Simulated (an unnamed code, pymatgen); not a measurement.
# What does LiCu3S3 look like in a diffractometer?

Space group Pm-3m (no. 221), a = 4.7789 Å.

| site | atom | x | y | z |
| --- | --- | --- | --- | --- |
| 3d | Cu | 1/2 | 0 | 0 |
| 3c | S | 0 | 1/2 | 1/2 |
| 1b | Li | 1/2 | 1/2 | 1/2 |

A made-up structure: cell and coordinates come from a PBE relaxation of a made-up starting structure.

Predict the lines for Cu Kα (mean) X-rays, λ = 1.54184 Å, 5° to 80° (all lines), with isotropic B of 0.93 Å² (Cu), 1.29 Å² (S) and 1.38 Å² (Li).

| 2θ (°) | d (Å) | I | hkl |
| --- | --- | --- | --- |
| 18.567 | 4.7789 | 5.2 | 100 |
| 26.375 | 3.3792 | 54.7 | 110 |
| 32.450 | 2.7591 | 28.2 | 111 |
| 37.644 | 2.3895 | 100.0 | 200 |
| 42.288 | 2.1372 | 3.2 | 210 |
| 46.550 | 1.9510 | 19.4 | 211 |
| 54.294 | 1.6896 | 58.3 | 220 |
| 57.887 | 1.5930 | 1.4 | 221, 300 |
| 61.345 | 1.5112 | 7.2 | 310 |
| 64.691 | 1.4409 | 9.8 | 311 |
| 67.948 | 1.3796 | 17.2 | 222 |
| 71.131 | 1.3254 | 0.5 | 320 |
| 74.255 | 1.2772 | 7.3 | 321 |

The strongest lines are 200 at 37.64°, 220 at 54.29° and 110 at 26.38°. Calculated with pymatgen: kinematic powder X-ray diffraction, neutral independent atoms without anomalous dispersion, Lorentz-polarisation factor of an unpolarised beam without monochromator.

Intensity goes as |F|² × multiplicity × Lorentz-polarisation factor, with F = Σ f exp(−B s²) × Σ exp 2πi(hx + ky + lz) over the elements, s = sin θ/λ (f in electrons):

| hkl | s (Å⁻¹) | Cu: f·T × phase sum | S: f·T × phase sum | Li: f·T × phase sum | abs F | m | LP | I |
| --- | --- | --- | --- | --- | --- | --- | --- | --- |
| 200 | 0.209 | 22.28 × (3.00) | 10.28 × (3.00) | 1.61 × (1.00) | 99.3 | 6 | 16.5 | 100.0 |
| 222 | 0.362 | 15.67 × (3.00) | 6.93 × (3.00) | 1.15 × (1.00) | 69.0 | 8 | 4.4 | 17.2 |
| 220 | 0.296 | 18.41 × (3.00) | 8.12 × (3.00) | 1.36 × (1.00) | 81.0 | 12 | 7.2 | 58.3 |

For 200, |F| is 100 % of what all atoms in phase would give; for 222 it is 100 %.

Q: Which lines appear with neutrons of λ = 1.594 Å between 10° and 90°, and how strong are they (lines of intensity 1 or more; no thermal factor)?

| 2θ (°) | d (Å) | I | hkl |
| --- | --- | --- | --- |
| 19.201 | 4.7789 | 18.5 | 100 |
| 27.284 | 3.3792 | 63.5 | 110 |
| 33.580 | 2.7591 | 29.8 | 111 |
| 38.968 | 2.3895 | 93.5 | 200 |
| 43.791 | 2.1372 | 15.7 | 210 |
| 48.223 | 1.9510 | 45.1 | 211 |
| 56.290 | 1.6896 | 100.0 | 220 |
| 60.043 | 1.5930 | 11.7 | 221, 300 |
| 63.658 | 1.5112 | 29.1 | 310 |
| 67.163 | 1.4409 | 28.0 | 311 |
| 70.581 | 1.3796 | 48.0 | 222 |
| 73.928 | 1.3254 | 7.0 | 320 |
| 77.219 | 1.2772 | 45.1 | 321 |
| 83.686 | 1.1947 | 29.6 | 400 |
| 86.885 | 1.1591 | 11.8 | 410, 322 |

The strongest lines are 220 at 56.29°, 200 at 38.97° and 110 at 27.28°. Calculated with pymatgen: kinematic powder neutron diffraction, constant wavelength, bound coherent scattering lengths of natural elements, Lorentz factor 1/(sin² θ cos θ), nuclear scattering alone.

Intensity goes as |F|² × multiplicity × Lorentz factor, with F = Σ b exp(−B s²) × Σ exp 2πi(hx + ky + lz) over the elements, s = sin θ/λ (b in fm):

| hkl | s (Å⁻¹) | Cu: b·T × phase sum | S: b·T × phase sum | Li: b·T × phase sum | abs F | m | L | I |
| --- | --- | --- | --- | --- | --- | --- | --- | --- |
| 220 | 0.296 | 7.72 × (3.00) | 2.85 × (3.00) | -1.90 × (1.00) | 29.8 | 12 | 5.1 | 100.0 |
| 320 | 0.377 | 7.72 × (1.00) | 2.85 × (-1.00) | -1.90 × (-1.00) | 6.8 | 24 | 3.5 | 7.0 |
| 311 | 0.347 | 7.72 × (-3.00) | 2.85 × (3.00) | -1.90 × (-1.00) | 12.7 | 24 | 3.9 | 28.0 |

For 220, |F| is 89 % of what all atoms in phase would give; for 320 it is 20 %.

Scattering powers: Cu Z = 29, b = 7.718 fm, S Z = 16, b = 2.847 fm and Li Z = 3, b = -1.9 fm. Li scatters neutrons with a negative length.

Wall times of the underlying runs (LiCu3S3), all on 4 threads of Arm Neoverse V2, shared host:

| program | run | level | atoms | k-mesh | cutoff | wall time |
| --- | --- | --- | --- | --- | --- | --- |
| pymatgen | X-ray powder pattern | – | – | – | – | 1.7 s |
| pymatgen | neutron powder pattern | – | – | – | – | 1.2 s |
| unnamed code | cell relaxation | PBE, spin-polarised | 7 | 6×6×6 | 420 eV | 17 s |

[A formula made up here can match a known compound.]
